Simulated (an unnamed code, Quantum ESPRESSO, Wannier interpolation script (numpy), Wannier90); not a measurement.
# Berry curvature and Hall response of free-standing square V monolayer, spacing 3.216 A, part 2 of 2

Aim: the intrinsic anomalous Hall and Nernst conductivities of free-standing square V monolayer, spacing 3.216 A, and how far they are converged.

unnamed code; PBE, plane waves, spinors with spin–orbit coupling; Wannier interpolation.

So far. Step 2 (SCF on spinors): The run ends ferromagnetic, in the typed pattern. Step 3 (The Wannier set): The run wrote the overlaps, projections and energies for the next step.

**4. Interpolation on dense meshes**

Level of this step: Wannier interpolation of PBE plane-wave DFT on spinors with spin-orbit coupling, norm-conserving fully relativistic potentials; rigid bands, intrinsic parts; majority spin along the axis (Wannier interpolation script (numpy)).

The Berry curvature peaks sharply where spin–orbit coupling splits states near the Fermi energy, so the sum is repeated on finer meshes, and a temperature smooths the occupation step.

A script picks the subspace from the projections, lowers the spread by a short descent, and takes spin and orbital operators from the orthonormalised projections. Pairs of states closer than 0.02 eV are damped in the spin and orbital sums (the key broadening serves the optics alone). Meshes are rounded to multiples of the Wannier mesh, and the results are averaged over the point group, which imposes its zeros and equalities. The tops of the windows are set anew from the energies on the Wannier mesh. The key l_leaves_out drops the listed p shells from the orbital operator. The cell holds 14.0 Å along the normal, vacuum included. Logs give S/cm of that cell; tables and results give the sheet's conductance, and components with a current or field along the normal have no meaning. The axis is that of the majority spin, which the programs print as a positive magnetization.

berry.in reads:

```
seed = w
model = projections
fermi_energy = -1.90185
temperature = 300
threads = 2
electrons = 5
moments = -0.000 -0.000 2.749
meshes = 52 52 1  108 108 1  164 164 1
reduce_mesh = true
outer_window = -5.96 36.05
frozen_window = -5.96 1.10
subspace_iterations = 15
spread_steps = 150
start = atomic
l_leaves_out = 2  # p shells of the metals
broadening = 0.1
plane = -0.5 -0.5 -0.0  1 0 0  0 1 0
plane_points = 61
node_window = 0.2
node_mesh = 14
tight_binding_limit = true
bands_file = bands.tsv
path = 0 0 0  0 0.5 0  0.5 0.5 0  0 0 0
check_window = 1.5
```

Started as:

```console
$ python berry.py berry.in
```

Output:

```text
Wannier interpolation of Berry-phase quantities

 bands 184, functions 18, k-points 16 (4 4 1), neighbours 6
 states in the outer window: 141 to 175; frozen: 9 to 13
 subspace: Omega_I = 18.0546 A^2 after 15 iterations; least singular value of the projections 1.65e-01; spread descent 150 steps; share on the trial orbitals 0.9612
 total spread 23.4071 A^2
   n      centre (A)                     spread (A^2)
   1   -0.0002    0.0075    8.0116     2.1482
   2    0.5141    0.4959    7.4696     1.3058
   3    0.0005   -0.0070    6.0020     2.1315
   4    0.2266    0.2862    6.0405     1.5852
   5   -0.5317   -0.5096    6.9916     1.2865
   6   -0.5589    0.5557    7.1165     1.2187
[...]
sums are averaged over 16 operations of the point group (8 with time reversal)
 Fermi level of the model for 5 electrons at 300 K: -1.9162 eV (-14 meV from the typed one)

 bands on the path within 1.5 eV of the Fermi level: miss against the run's own, r.m.s. 26.3 meV, largest 129 meV (574 levels)
 model ready after 5 s

 anomalous Hall conductivity at the Fermi level (S/cm)
   mesh            T = 0: yz          zx          xy    |  T: yz          zx          xy       seconds   points summed
   52   52    1          0.0         0.0       -44.6  |         0.0         0.0       -53.2       1.0      2704
  108  108    1          0.0         0.0       -35.8  |         0.0         0.0       -63.4       0.6      1680
  164  164    1          0.0         0.0       -37.9  |         0.0         0.0       -58.4       1.3      3696
 mesh 52 52 1: spin Hall z:xy x:yz y:zx      22.2       0.1       1.9; orbital     345.3    -132.8     -56.1; Nernst   0.000   0.000  -0.263
 mesh 108 108 1: spin Hall z:xy x:yz y:zx      20.3       0.1       5.5; orbital     349.4    -132.5     -55.8; Nernst   0.000   0.000  -0.514
 mesh 164 164 1: spin Hall z:xy x:yz y:zx      19.8       0.1       5.5; orbital     348.7    -132.5     -55.7; Nernst   0.000   0.000  -0.335
 without the off-diagonal position elements, mesh 108 108 1, at T:         0.0         0.0       -63.1
 largest part removed by the averaging on the shifted mesh 52 52 1 (noise of model and mesh): ahc 0, shc 43, ohc 11

 at the Fermi level, T = 300 K: states below 5.000, density of states 3.568 /eV a cell
 anomalous Nernst conductivity yz zx xy (A/(m K)):     0.000     0.000    -0.335
 plasma energies xx yy zz (eV):    2.962    2.962    0.000
 spin moment of the model (muB):    0.000    0.000    3.947
 orbital moment about the atoms (muB):   0.0000   0.0000  -0.0546
 spin Hall conductivity ((hbar/e) S/cm); rows current, columns field
   x         0.0        0.0        0.0
             0.0        0.0        0.1
             0.0       -5.5        0.0
   y         0.0        0.0       -0.1
             0.0        0.0        0.0
             5.5        0.0        0.0
   z         0.0       19.8        0.0
           -19.8        0.0        0.0
             0.0        0.0        0.0
 orbital (atom-centred) Hall conductivity ((hbar/e) S/cm); rows current, columns field
   x         0.0        0.0        0.0
             0.0        0.0     -132.5
             0.0       55.7        0.0
   y         0.0        0.0      132.5
             0.0        0.0        0.0
           -55.7        0.0        0.0
   z         0.0      348.7        0.0
          -348.7        0.0        0.0
             0.0        0.0        0.0
[...]
curvature map on 61 x 61 points: largest |Omega| x y z (A^2)        0.5        1.6      352.6

 touching points of neighbouring bands within 0.2 eV: 1 found (0 s; the search isn't exhaustive)
    k (fractional)              lower band  E-EF (eV)  Chern number
  -0.1861   0.3079   0.0000        6      -0.068 line or unresolved

 done after 9 s
```

Elapsed: 9.8 s, on 2 threads of Arm Neoverse V1, shared host; peak memory 0.29 GiB.

The model follows the run's bands within 1.5 eV of the Fermi energy to 26 meV r.m.s. and 129 meV at worst, inside the 50 and 400 meV that were set as limits.

Wannier model against the run's bands. The electronic bands at the labelled points (eV, zero at the Fermi level of the self-consistent run; # counts the bands kept):

```tsv
point	#2	#3	#4	#5	#6	#7	#8	#9
Γ	-2.33	-1.66	-0.81	0.21	0.24	0.46	0.56	1.23
0.47 of the way	-1.48	-1.31	-0.60	-0.58	0.24	0.29	1.48	1.72
X	-1.00	-0.36	-0.13	0.01	0.37	0.54	1.35	1.54
0.47 of the way	-0.87	-0.85	-0.24	-0.16	0.86	1.50	1.58	1.78
M	-0.61	-0.59	-0.06	0.54	0.90	2.14	2.16	3.00
0.47 of the way	-0.76	-0.60	-0.38	-0.26	-0.25	-0.14	1.91	2.10
Γ	-2.33	-1.66	-0.81	0.21	0.24	0.46	0.56	1.23
```

The same for DFT:

```tsv
point	#2	#3	#4	#5	#6	#7	#8	#9
Γ	-2.34	-1.66	-0.81	0.21	0.24	0.46	0.56	1.23
X	-1.00	-0.36	-0.13	0.01	0.37	0.54	1.34	1.54
M	-0.61	-0.59	-0.06	0.54	0.90	2.14	2.16	2.99
Γ	-2.34	-1.66	-0.81	0.21	0.24	0.46	0.56	1.23
```

On the meshes from coarse to fine the Hall conductance at 300 K reads -0.192, -0.229 and -0.211 e²/h. The last step changes it by about 9 %.

On the meshes from coarse to fine the spin Hall component z:xy at 300 K reads 0.080, 0.073 and 0.072 (hbar/e) e²/h. The value is small, and the last step changes it by about 0.002.

T = 300 K, mesh [164, 164, 1]. Table of anomalous Hall conductivity, xy by shift of the Fermi energy, zero at the neutral filling:

```tsv
shift of the Fermi energy (eV)	anomalous Hall conductivity, xy (e²/h)
-1.50	0.05
-1.35	0.089
-1.20	0.215
-1.05	1.35
-0.95	0.45
-0.80	0.069
-0.65	0.168
-0.50	0.202
-0.35	-0.109
-0.20	0.238
-0.05	-0.376
0.00	-0.211
0.05	-0.181
0.20	-0.489
0.35	-0.149
0.50	-0.066
0.65	-0.079
0.80	-0.088
0.95	-0.098
1.05	-0.109
1.20	-0.081
1.35	-0.1
1.50	-0.185
```

T = 300 K, mesh [164, 164, 1]. Table of spin Hall conductivity, z:xy by shift of the Fermi energy, zero at the neutral filling:

```tsv
shift of the Fermi energy (eV)	spin Hall conductivity, z:xy ((hbar/e) e²/h)
-1.50	-0.025
-1.35	-0.043
-1.20	-0.102
-1.05	-0.594
-0.95	-0.211
-0.80	-0.044
-0.65	-0.079
-0.50	-0.098
-0.35	0.019
-0.20	-0.035
-0.05	0.144
0.00	0.072
0.05	0.052
0.20	0.177
0.35	0.008
0.50	0.025
0.65	0.03
0.80	0.028
0.95	0.023
1.05	0.014
1.20	0.021
1.35	0.03
1.50	0.06
```

Sign(Ω) log10(1 + |Ω|/Å²), Ω along z of the filled states over k along [1.0, 0.0, 0.0] and k along [0.0, 1.0, 0.0].

Ten even steps from '_' (-0.28) to '@' (0.83), each cell a mean:
```
::::::::....::::::::::::::==@@@@==::::::::::::::....::::::::
::::::::..--------------==++----==::....::::::::--..::::::::
::::::::..==------------==--::::::::....::..::----__..::::::
__..::::====--::==++--::::----::::::::::::....::====......__
::::------::::::::::::::::::::::::::::::::::::::::==------::
::::::::..::::::::::::::::::::::::::::::::::::::::--------::
::::::....::::::::::::::::::::::::::::::::::::::::------::::
::::....++::::::::::::::::::::::::::::::::::::::::==----::::
::::....::::::::::::::----========----::::::::::::::==----::
::----__::::::::::::::--++##****##++----::::::::--::--====--
@@++--::::::::::::::--==**==::::==**==--::::::::::--::--++@@
@@++--::::::::::::::--==**==::::==**==--::::::::::--::--++@@
--====::::::::::::::::--++##****##++--::::::::::::::__------
::------::::::::::::::----========----::::::::::::::::::::::
::::----==::::::::::::::::::::::::::::::::::::::::--::..::::
::--------::::::::::::::::::::::::::::::::::::::::....::::::
::--------::::::::::::::::::::::::::::::::::::::::..::::::::
::------==--::::::::::::::::::::::::::::::::::::::------::::
..::::::====::....::--::::::::::::::::::::::----====::::....
::::::::..==--::........::::::::..::------------==..::::::::
::::::::..--::::::::....::==----++==--------------..::::::::
::::::::....::::::::::::::==@@@@==::::::::::----....::::::::
```
Columns: k along [1.0, 0.0, 0.0] from -0.5 to 0.5; rows upwards: k along [0.0, 1.0, 0.0] from -0.5 to 0.5.

**5. A variant**

The frozen window is ended under the Fermi energy on purpose, to show what it protects.

berry.in reads:

```
seed = w
model = projections
fermi_energy = -1.90185
temperature = 300
threads = 2
electrons = 5
moments = -0.000 -0.000 2.749
meshes = 52 52 1  108 108 1
reduce_mesh = true
outer_window = -5.96 36.05
subspace_iterations = 15
spread_steps = 150
start = atomic
l_leaves_out = 2  # p shells of the metals
broadening = 0.1
frozen_window = -5.96 -2.40
bands_file = bands.tsv
path = 0 0 0  0 0.5 0  0.5 0.5 0  0 0 0
check_window = 1.5
```

Started as:

```console
$ python berry.py berry.in
```

Output:

```text
Wannier interpolation of Berry-phase quantities

 bands 184, functions 18, k-points 16 (4 4 1), neighbours 6
 states in the outer window: 141 to 175; frozen: 2 to 5
 subspace: Omega_I = 14.1370 A^2 after 15 iterations; least singular value of the projections 1.65e-01; spread descent 150 steps; share on the trial orbitals 0.9336
 total spread 18.4454 A^2
   n      centre (A)                     spread (A^2)
   1    0.1570    0.0340    7.8380     1.2265
   2   -0.0129    0.0007    7.7891     1.1575
   3   -0.1530   -0.0405    6.1375     1.2379
   4    0.0124   -0.0066    6.1763     1.1800
   5   -0.5296   -0.5334    7.1648     1.1137
   6   -0.4933    0.4858    7.0011     1.1260
[...]
sums are averaged over 16 operations of the point group (8 with time reversal)
 Fermi level of the model for 5 electrons at 300 K: -1.7156 eV (+186 meV from the typed one)

 bands on the path within 1.5 eV of the Fermi level: miss against the run's own, r.m.s. 256.4 meV, largest 1073 meV (515 levels)
 model ready after 5 s

 anomalous Hall conductivity at the Fermi level (S/cm)
   mesh            T = 0: yz          zx          xy    |  T: yz          zx          xy       seconds   points summed
   52   52    1          0.0         0.0       -82.4  |         0.0         0.0       -91.2       0.9      2704
  108  108    1          0.0         0.0       -88.8  |         0.0         0.0      -100.1       0.6      1680
 mesh 52 52 1: spin Hall z:xy x:yz y:zx      35.5       0.4      13.7; orbital     209.1    -113.7     -58.6; Nernst   0.000   0.000  -0.113
 mesh 108 108 1: spin Hall z:xy x:yz y:zx      34.3       0.4      16.0; orbital     209.8    -113.6     -58.1; Nernst   0.000   0.000  -0.137
 largest part removed by the averaging on the shifted mesh 52 52 1 (noise of model and mesh): ahc 0, shc 42, ohc 121

 at the Fermi level, T = 300 K: states below 4.998, density of states 2.712 /eV a cell
 anomalous Nernst conductivity yz zx xy (A/(m K)):     0.000     0.000    -0.137
 plasma energies xx yy zz (eV):    3.190    3.190    0.000
 spin moment of the model (muB):    0.000    0.000    4.113
 orbital moment about the atoms (muB):   0.0000   0.0000  -0.0507
 spin Hall conductivity ((hbar/e) S/cm); rows current, columns field
   x         0.0        0.0        0.0
             0.0        0.0        0.4
             0.0      -16.0        0.0
   y         0.0        0.0       -0.4
             0.0        0.0        0.0
            16.0        0.0        0.0
   z         0.0       34.3        0.0
           -34.3        0.0        0.0
             0.0        0.0        0.0
 orbital (atom-centred) Hall conductivity ((hbar/e) S/cm); rows current, columns field
   x         0.0        0.0        0.0
             0.0        0.0     -113.6
             0.0       58.1        0.0
   y         0.0        0.0      113.6
             0.0        0.0        0.0
           -58.1        0.0        0.0
   z         0.0      209.8        0.0
          -209.8        0.0        0.0
             0.0        0.0        0.0
[...]
done after 6 s
```

The job ended after 6.8 s (2 threads; peak memory 0.29 GiB; 8.3 s of CPU time).

This step gave:

```
gauge-invariant spread                             : 14.14 Å²
miss along the path near the Fermi energy, r.m.s.  : 0.2564 eV
miss along the path near the Fermi energy, largest : 1.073 eV
total spread                                       : 18.45 Å²
```

The miss along the path goes from 26 to 256 meV r.m.s. This model isn't held to the run's states at the Fermi energy, so its sums don't count.

**6. Another try**

One choice of the model is changed to see whether the results hang on it: another start of the spread descent.

Changes to berry.in since step 5:

```diff
@@ -10,8 +10,8 @@
 outer_window = -5.96 36.05
+frozen_window = -5.96 1.10
 subspace_iterations = 15
 spread_steps = 150
-start = atomic
 l_leaves_out = 2  # p shells of the metals
 broadening = 0.1
-frozen_window = -5.96 -2.40
+start = sp3
 bands_file = bands.tsv
```

Started as:

```console
$ python berry.py berry.in
```

Output:

```text
Wannier interpolation of Berry-phase quantities

 bands 184, functions 18, k-points 16 (4 4 1), neighbours 6
 states in the outer window: 141 to 175; frozen: 9 to 13
 subspace: Omega_I = 18.0546 A^2 after 15 iterations; least singular value of the projections 1.65e-01; spread descent 150 steps; share on the trial orbitals 0.9612
 total spread 23.3160 A^2
   n      centre (A)                     spread (A^2)
   1   -0.5177   -0.5229    6.9895     1.2870
   2   -0.4112   -0.4260    6.4913     1.2870
   3    0.0685   -0.0560    6.0006     2.1330
   4    0.5118   -0.2257    6.3032     1.4112
   5   -0.0702    0.0562    7.9972     2.1319
   6   -0.2881    0.5032    7.6564     1.3857
[...]
sums are averaged over 16 operations of the point group (8 with time reversal)
 Fermi level of the model for 5 electrons at 300 K: -1.9152 eV (-13 meV from the typed one)

 bands on the path within 1.5 eV of the Fermi level: miss against the run's own, r.m.s. 26.4 meV, largest 137 meV (573 levels)
 model ready after 5 s

 anomalous Hall conductivity at the Fermi level (S/cm)
   mesh            T = 0: yz          zx          xy    |  T: yz          zx          xy       seconds   points summed
   52   52    1          0.0         0.0       -46.9  |         0.0         0.0       -49.2       0.9      2704
  108  108    1          0.0         0.0       -39.2  |         0.0         0.0       -79.8       0.6      1680
 mesh 52 52 1: spin Hall z:xy x:yz y:zx      22.7       0.2       1.1; orbital     352.4    -133.9     -72.4; Nernst   0.000   0.000  -0.319
 mesh 108 108 1: spin Hall z:xy x:yz y:zx      25.0       0.2       4.3; orbital     352.0    -133.5     -51.7; Nernst   0.000   0.000  -0.506
 largest part removed by the averaging on the shifted mesh 52 52 1 (noise of model and mesh): ahc 0, shc 18, ohc 99

 at the Fermi level, T = 300 K: states below 4.999, density of states 3.568 /eV a cell
 anomalous Nernst conductivity yz zx xy (A/(m K)):     0.000     0.000    -0.506
 plasma energies xx yy zz (eV):    2.932    2.932    0.000
 spin moment of the model (muB):    0.000    0.000    3.938
 orbital moment about the atoms (muB):   0.0000   0.0000  -0.0552
 spin Hall conductivity ((hbar/e) S/cm); rows current, columns field
   x         0.0        0.0        0.0
             0.0        0.0        0.2
             0.0       -4.3        0.0
   y         0.0        0.0       -0.2
             0.0        0.0        0.0
             4.3        0.0        0.0
   z         0.0       25.0        0.0
           -25.0        0.0        0.0
             0.0        0.0        0.0
 orbital (atom-centred) Hall conductivity ((hbar/e) S/cm); rows current, columns field
   x         0.0        0.0        0.0
             0.0        0.0     -133.5
             0.0       51.7        0.0
   y         0.0        0.0      133.5
             0.0        0.0        0.0
           -51.7        0.0        0.0
   z         0.0      352.0        0.0
          -352.0        0.0        0.0
             0.0        0.0        0.0
[...]
done after 6 s
```

The job ended after 6.5 s (2 threads; peak memory 0.29 GiB; 8.1 s of CPU time).

Read from the output:

| Quantity | Value |
| --- | --- |
| gauge-invariant spread | 18.05 Å² |
| miss along the path near the Fermi energy, r.m.s. | 0.02644 eV |
| miss along the path near the Fermi energy, largest | 0.1368 eV |
| total spread | 23.32 Å² |

On the same mesh the Hall value goes from -0.229 to -0.288 e²/h, a change of 26 %, so this choice matters. The Nernst value goes from -0.72 to -0.71 nA/K.

**7. Size in conductance quanta**

The log gives -58.4 S/cm for a cell 14.00 Å high. A sheet's conductance is that value times the height: -58.4 S/cm × 14.00×10⁻⁸ cm = -0.818×10⁻⁵ S. One quantum is e²/h = 3.874×10⁻⁵ S, so the sheet carries -0.211 e²/h, whatever the vacuum.

**8. Summary of results**

```
state                                                     : ferromagnetic
anomalous Hall conductivity at 300 K, σ_xy                : -0.211 e²/h
anomalous Nernst conductivity at 300 K                    : -0.47 nA/K, in doubt
spin Hall conductivity z:xy (spin:current,field) at 300 K : 0.072 (hbar/e) e²/h
Wannier functions                                         : 18, miss along the path 26 meV r.m.s. near the Fermi energy
```

In words: At 300 K the intrinsic Hall conductivity of the sheet is -0.211 e²/h. The spin Hall conductivity z:xy is 0.072 (hbar/e) e²/h. In doubt: the Nernst value (not converged in the mesh) and the spin Hall value (on the coarsest mesh the averaging over the point group removed a part that isn't small against it). A shift of the Fermi energy by ±0.1 eV moves the largest component between -0.573 and -0.181 e²/h, so doping, disorder or another functional can change it much. The curvature is concentrated in small spots (up to 353 Å² on the map), which is why the sums need dense meshes. In the results only the spin Hall component with the spin along the moments is given; where spin–orbit splittings are small, it also hangs on the damping of close pairs (0.02 eV here). Only the intrinsic part is computed; wherever there are carriers, scattering adds side-jump and skew parts of either sign. The typed magnetic state was kept; it was not shown to be the lowest, and a real sample may order otherwise. The atoms were not relaxed.

[Logs and program files are shortened in this print: banners, set-up blocks, solver, clock and traceback lines can be left out without a mark of their own.]

[Logs are printed without paths, hosts, clocks, repeated set-up lines and the standing remarks that a program may print on its own settings, such as how far it seeks lower states.]

[Hosts, paths, dates, database ids (printed as entryN), source tags and the programs' standing remarks are cut or masked in the printed files.]

[Where a cell is said to come from a database of computed structures, the database is the Materials Project.]

[Lattice constants of own cells that a recipe calls measured were typed without a cited source.]

[This study's Quantum ESPRESSO runs used version 7.5.]
